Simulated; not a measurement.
# Gaps and decay in MgBr2/SnS2 stacks, part 3 of 5

How do the layer thicknesses change the gap of MgBr2/SnS2? The crystals are MgBr2 1T layers and SnS2 1T layers, on a common net of side 3.755 Å (-2.0 % and +2.0 % against typed lattice constants near PBE's). Layer spacings come from each crystal relaxed along the normal on that net, and the joins take the mean spacing. The stacks are then relaxed. The first steps treat the bulk crystals alone.

PBE+D3(BJ) DFT, plane waves, PAW files (the session's first sound run).

So far, gap on path (eV): step 3 (the bulk crystal and its band edges, strain -0.0196, crystal MgBr2 1T layers) 4.55; step 5 (the bulk crystal and its band edges, strain 0.0204, crystal SnS2 1T layers) 0.958.

## 7. Band edges of the superlattice, atomic layers of each crystal 3×6

This step: PBE DFT, plane waves, PAW files.

The band edges of this cell are searched, off the mesh as well. The next step's energy window follows from its gap.

input.yaml

```yaml
crystal:
  lattice:
    - [3.755, 0.0, 0.0]
    - [-1.8775, 3.2519253912, 0.0]
    - [0.0, 0.0, 17.6876462101]
  atoms:
    - { symbol: Br, position: [0.3333333333, 0.6666666667, 0.0002412342] }
    - { symbol: Mg, position: [0.0, 0.0, 0.0867578602] }
    - { symbol: Br, position: [0.6666666667, 0.3333333333, 0.1732744862] }
    - { symbol: S, position: [0.3333333333, 0.6666666667, 0.3462426887] }
    - { symbol: Sn, position: [0.0, 0.0, 0.4279554859] }
    - { symbol: S, position: [0.6666666667, 0.3333333333, 0.5096677166] }
    - { symbol: S, position: [0.3333333333, 0.6666666667, 0.6638480038] }
    - { symbol: Sn, position: [0.0, 0.0, 0.7455602345] }
    - { symbol: S, position: [0.6666666667, 0.3333333333, 0.8272730317] }
kpoints:
  mp_grid: { grid: [8, 8, 2] }
  band_path: { path: [VBM, CBM], npoints: 24 }
scf:
  occupations: { method: fixed }
  max_iter: 120
hamiltonian:
  xc: pbe
output:
  eigenvalues: true
  write_potential: true
  write_density: true
  volumetric_format: npy
  elf: true
```

Run with:

```sh
dft run input.yaml --threads 4 --pin off --max-ram 10240MiB --backend cpu --events-out ev --progress --plain --runs-dir out
```

Numbers of over 12 decimals in the logs are rounded to 6 here.

The log of the run:

```text
[...]
Crystal: 9 atoms, lattice volume = 215.983 Å³
Basis set: ecut = 420 eV, 4235 PW (Γ)
Bands: 47, of which v1, the nominal top of the filled ones, is band 38 counted from 1 (37 counted from 0)
Symmetry: 12 space group operations
[...]
k-points: 20 of 128
[...]
SCF iter   1: F=—  HF=-23153.411952 eV  |F-HF|=—  |Δ(HF+E_count)|=         —  Δρ=1.18e-3  dr2=1.67e-2  ethr=1.77e-3  ⟨swp⟩=4.9  Hψ=3255  notcnv=0  defer=140
[...]
SCF iter   8: F=-23153.407245 eV  HF=-23153.407245 eV  |F-HF|=1.75e-8  |Δ(HF+E_count)|=   9.93e-8  Δρ=1.96e-6  dr2=7.33e-9  ethr=1.32e-10  ⟨swp⟩=12.4  Hψ=4243  notcnv=0
SCF 1 converged in 8 iterations: F = -23153.407245 eV  dr2 = 7.33e-9
[...]
SCF converged after 8 iterations
Free energy (F): -23153.407245 eV
[...]
Internal energy: -23153.407245 eV  (E = F + TS)
E sigma→0 (E₀):  -23153.407245 eV
Fermi energy:    5.393256 eV
[...]
--- Band table (eV; the first three rows and the last of 20) ---
  k-point 0: bands = [... 34 lower, 4.8331, 4.9378, 4.9378, 5.3933, 7.0391, 7.7892, 8.7000, 8.7341, ... 5 higher]
  k-point 1: bands = [... 34 lower, 4.8391, 4.9352, 4.9352, 5.1398, 7.1566, 7.7194, 8.6968, 8.7418, ... 5 higher]
  k-point 2: bands = [... 34 lower, 4.6064, 4.9455, 5.0782, 5.3886, 7.6845, 7.8707, 9.3530, 9.4398, ... 5 higher]
  k-point 19: bands = [... 34 lower, 4.2250, 4.4569, 4.9360, 5.0691, 7.4831, 7.9431, 10.7742, 11.0419, ... 5 higher]
```

It took 12 s on 4 threads of Intel Xeon Platinum 8488C (Sapphire Rapids), shared host; peak memory 0.7 GiB; 45 s of CPU time.

Numbers from this step:

- free energy: -23153.4072 eV
- gap on the k-mesh: 1.343 eV
- gap on path: 1.333 eV, by band count; negative where bands overlap
- edge places on path: 0, 0.7919 1/A along the path

Electronic bands along the path, in eV, zero at the Fermi level (highest filled level under fixed occupations); v1 is the highest filled band, c1 the lowest empty one:

| point | v4 | v3 | v2 | v1 | c1 | c2 | c3 | c4 |
| --- | --- | --- | --- | --- | --- | --- | --- | --- |
| VBM | -0.65 | -0.50 | -0.45 | 0.01 | 2.21 | 2.48 | 3.89 | 3.91 |
| halfway | -0.73 | -0.57 | -0.36 | -0.25 | 1.78 | 2.15 | 4.56 | 4.74 |
| CBM | -0.79 | -0.69 | -0.58 | -0.42 | 1.34 | 1.45 | 4.37 | 4.39 |

ELF in the ca plane at fractional y = 0.000, with atoms of Mg and Sn within 0.2 Å of it. It is the smooth field of the valence electrons, not physical close to the nuclei.

Ten even steps from '0' (0.00) to '9' (0.80), each cell a mean:
```
10244301000000022200232000000222002220000000
43012024320001233322333210012333223332100013
87410378762004666422356630036664223666410157
99621599984016887522478861158875224788720389
99621699984017988521478861168875214789720389
98611589973015787422478751147874224788610279
65200156641002454333345420024543333454200135
21144112100000123211232100001232112321000001
00333400000000012200132000000131001320000000
```
Columns run along c (17.7 Å), rows up along a (3.8 Å). Atoms in or near the plane, at fractional coordinates: Mg at (0.09, 0.00), Sn at (0.43, 0.00), Sn at (0.75, 0.00).

Electrostatic potential energy in the ca plane at fractional y = 0.000, with atoms of Mg and Sn within 0.2 Å of it. With pseudopotentials it is smooth inside the atoms' cores, unlike the true potential.

Ten even steps from '0' (-14 eV) to '9' (11 eV), each cell a mean:
```
86100058999999973299427999999733993379999999
87522478999999986212158999999862221589999999
88776788899999987654678899999876546788999998
78888887789999877888887899998788888878999987
77888887789999877888877899998778888778999987
88888888899999888777788899998887777888999998
88655678999999987422478999999874224789999999
87300268999999985156147999999841561489999999
86000058999999973499527999999724995279999999
```
Columns run along c (17.7 Å; values clipped at the 3rd and 97th percentile), rows up along a (3.8 Å). Atoms in or near the plane, at fractional coordinates: Mg at (0.09, 0.00), Sn at (0.43, 0.00), Sn at (0.75, 0.00).

Valence density in the ca plane at fractional y = 0.000, with atoms of Mg and Sn within 0.2 Å of it. It is the smooth field of the valence electrons, not physical close to the nuclei.

Ten steps, logarithmic in the rise over the least value, from '0' (0 e/Å³) to '9' (20 e/Å³), each cell a mean:
```
00388400000000002578521000000025885210000000
00123100000000011344311000000113443110000000
11100111100000111112111100001111221111000001
21100112210000111111111110011111111111100011
22100112210001121111112110011211111121100012
11100111110000111111111100001111111111000011
11111111100000011233211000000112332110000001
00266200000000001466421000000124664210000000
00499500000000002688621000000026886210000000
```
Columns run along c (17.7 Å), rows up along a (3.8 Å). Atoms in or near the plane, at fractional coordinates: Mg at (0.09, 0.00), Sn at (0.43, 0.00), Sn at (0.75, 0.00).

The searched edges give 1.33 eV, against 1.34 eV on the mesh.

## 8. Minibands and complex bands along the stacking, atomic layers of each crystal 3×6, gap between the searched band edges 1.33322 eV

This step: PBE DFT, plane waves, PAW files; complex bands by layer matching along the plane's normal.

The whole cell is now the period, so open channels are minibands and Im kz is the decay through the stack.

input.yaml, as its differences from that of step 7:

```diff
@@ -17,3 +17,2 @@
   mp_grid: { grid: [8, 8, 2] }
-  band_path: { path: [VBM, CBM], npoints: 24 }
 scf:
@@ -25,5 +24,6 @@
   eigenvalues: true
-  write_potential: true
-  write_density: true
-  volumetric_format: npy
-  elf: true
+  transmission:
+    leads: [[0, 0]]
+    kpoints: [[0.0, 0.0], [-0.5, 0.0]]
+    e_range: [-1.5, 2.83]
+    de: 0.06
```

The log of the run:

```text
[...]
Crystal: 9 atoms, lattice volume = 215.983 Å³
Basis set: ecut = 420 eV, 4235 PW (Γ)
Bands: 47, of which v1, the nominal top of the filled ones, is band 38 counted from 1 (37 counted from 0)
Symmetry: 12 space group operations
[...]
k-points: 20 of 128
[...]
SCF iter   1: F=—  HF=-23153.411952 eV  |F-HF|=—  |Δ(HF+E_count)|=         —  Δρ=1.18e-3  dr2=1.67e-2  ethr=1.77e-3  ⟨swp⟩=4.9  Hψ=3255  notcnv=0  defer=140
[...]
SCF iter   8: F=-23153.407245 eV  HF=-23153.407245 eV  |F-HF|=1.75e-8  |Δ(HF+E_count)|=   9.93e-8  Δρ=1.96e-6  dr2=7.33e-9  ethr=1.32e-10  ⟨swp⟩=12.4  Hψ=4243  notcnv=0
SCF 1 converged in 8 iterations: F = -23153.407245 eV  dr2 = 7.33e-9
[...]
transmission: 25 of 50 steps passed
transmission: 50 of 50 steps passed
SCF converged after 8 iterations
Free energy (F): -23153.407245 eV
[...]
Internal energy: -23153.407245 eV  (E = F + TS)
E sigma→0 (E₀):  -23153.407245 eV
Fermi energy:    5.393256 eV
[...]
--- Band table (eV; the first three rows and the last of 20) ---
  k-point 0: bands = [... 34 lower, 4.8331, 4.9378, 4.9378, 5.3933, 7.0391, 7.7892, 8.7000, 8.7341, ... 5 higher]
  k-point 1: bands = [... 34 lower, 4.8391, 4.9352, 4.9352, 5.1398, 7.1566, 7.7194, 8.6968, 8.7418, ... 5 higher]
  k-point 2: bands = [... 34 lower, 4.6064, 4.9455, 5.0782, 5.3886, 7.6845, 7.8707, 9.3530, 9.4398, ... 5 higher]
  k-point 19: bands = [... 34 lower, 4.2250, 4.4569, 4.9360, 5.0691, 7.4831, 7.9431, 10.7742, 11.0419, ... 5 higher]
--- Transmission ---
  basis      : 109 plane waves across, 25 finite elements along
  points     : 2, as listed
  energies   : 73 from -1.500000 to 2.820000 eV about the Fermi level, 0.060000 eV apart; the leads are filled to 0.671602 eV, and channels, transmission and decay are at 0.660000 eV
  crystal 0  : Br2Mg1S4Sn2, at the sites [0, 0], period 17.6876 Å: whole cells are its period
    offset         : up to 0.0000 Å between an atom of the period and one for which it stands
    channels       : 0.000000e0 a spin
    conductance    : none, the energies end too early or step too widely for 300 K: set another output.transmission.e_range or a lower de, or, where they end at an eighth of basis.ecutwfc, a higher one
    slowest decay  : 0.1582 /Å at (0.0000, 0.0000)
```

It took 9.6 s on 4 threads; peak memory 0.73 GiB; 31 s of CPU time.

Numbers from this step:

- decay constant at the filling level, zone centre: 0.1582 Å⁻¹
- decay constant at the filling level, slowest listed point: 0.1582 Å⁻¹

Lower lead, k parallel (0, 0); values up to 1.019 1/Å, a degenerate pair printed once or twice; energies at which all values exceed this have no row. The Im kz of the slowest decaying states by energy, zero at the highest filled level on the SCF mesh:

| energy (eV) | decay 1 (Å⁻¹) | decay 2 (Å⁻¹) | decay 3 (Å⁻¹) | decay 4 (Å⁻¹) |
| --- | --- | --- | --- | --- |
| -1.380 | 0.0433 | 0.719 | - | - |
| -1.200 | 0.506 | - | - | - |
| -1.020 | 0.283 | - | - | - |
| -0.780 | 0.0343 | - | - | - |
| -0.600 | 0.0626 | 0.183 | - | - |
| -0.420 | 0.0604 | 0.258 | - | - |
| -0.180 | 0.490 | - | - | - |
| 0.000 | 0.00413 | 0.568 | - | - |
| 0.180 | 0.0996 | 0.621 | - | - |
| 0.420 | 0.139 | 0.671 | - | - |
| 0.600 | 0.155 | 0.698 | - | - |
| 0.780 | 0.163 | 0.718 | 1.01 | - |
| 1.020 | 0.164 | 0.739 | 0.979 | - |
| 1.200 | 0.155 | 0.750 | 0.955 | - |
| 1.380 | 0.136 | 0.759 | 0.931 | - |
| 1.620 | 0.0523 | 0.766 | 0.896 | - |
| 1.800 | 0.0577 | 0.769 | 0.869 | - |
| 1.980 | 0.110 | 0.770 | 0.840 | - |
| 2.220 | 0.0995 | 0.769 | 0.798 | - |
| 2.400 | 0.0291 | 0.764 | 0.766 | - |
| 2.580 | 0.163 | 0.726 | 0.762 | 1.01 |
| 2.820 | 0.219 | 0.666 | 0.754 | 0.991 |

Lower lead, k parallel (-0.5, 0); values up to 1.019 1/Å, a degenerate pair printed once or twice; energies at which all values exceed this have no row. Table of Im kz of the slowest decaying states by energy, zero at the highest filled level on the SCF mesh:

| energy (eV) | decay 1 (Å⁻¹) | decay 2 (Å⁻¹) | decay 3 (Å⁻¹) | decay 4 (Å⁻¹) |
| --- | --- | --- | --- | --- |
| -1.50 | 0.0907 | 0.266 | - | - |
| -1.32 | 0.158 | 0.164 | - | - |
| -1.14 | 0.176 | 0.236 | - | - |
| -0.96 | 0.165 | 0.249 | - | - |
| -0.78 | 0.0766 | 0.0869 | 0.202 | - |
| -0.66 | 0.0663 | 0.105 | 0.182 | - |
| -0.48 | 0.143 | 0.175 | 0.221 | 1.01 |
| -0.30 | 0.211 | 0.239 | 0.268 | 0.991 |
| -0.12 | 0.249 | 0.352 | 0.972 | - |
| 0.00 | 0.260 | 0.388 | 0.959 | - |
| 0.06 | 0.264 | 0.403 | 0.953 | - |
| 0.24 | 0.274 | 0.439 | 0.933 | - |
| 0.42 | 0.278 | 0.467 | 0.913 | - |
| 0.60 | 0.278 | 0.489 | 0.893 | - |
| 0.72 | 0.275 | 0.502 | 0.879 | - |
| 0.90 | 0.261 | 0.269 | 0.517 | 0.858 |
| 1.08 | 0.223 | 0.269 | 0.530 | 0.837 |
| 1.26 | 0.151 | 0.253 | 0.540 | 0.816 |
| 1.44 | 0.191 | 0.548 | 0.793 | - |
| 1.62 | 0.231 | 0.555 | 0.771 | - |
| 1.80 | 0.267 | 0.559 | 0.748 | - |
| 1.98 | 0.288 | 0.562 | 0.724 | - |
| 2.10 | 0.298 | 0.564 | 0.707 | - |
| 2.28 | 0.309 | 0.564 | 0.682 | - |
| 2.46 | 0.316 | 0.564 | 0.655 | - |
| 2.64 | 0.321 | 0.563 | 0.628 | - |
| 2.82 | 0.323 | 0.560 | 0.599 | - |

At the listed wavevectors the last open channel is at -0.06 eV and the next at +1.38 eV on the grid. At +0.66 eV, the grid energy nearest the filling level (the middle of the gap on the SCF mesh), the slowest state at the listed wavevectors decays with κ = 0.158 Å⁻¹, its amplitude falling by e over 6.3 Å.

(Continued in part 4 of 5.)

[Logs are printed without paths, hosts, clocks, repeated set-up lines and the standing remarks that a program may print on its own settings, such as how far it seeks lower states.]

[Hosts, paths, dates, database ids (printed as entryN), source tags and the programs' standing remarks are cut or masked in the printed files.]
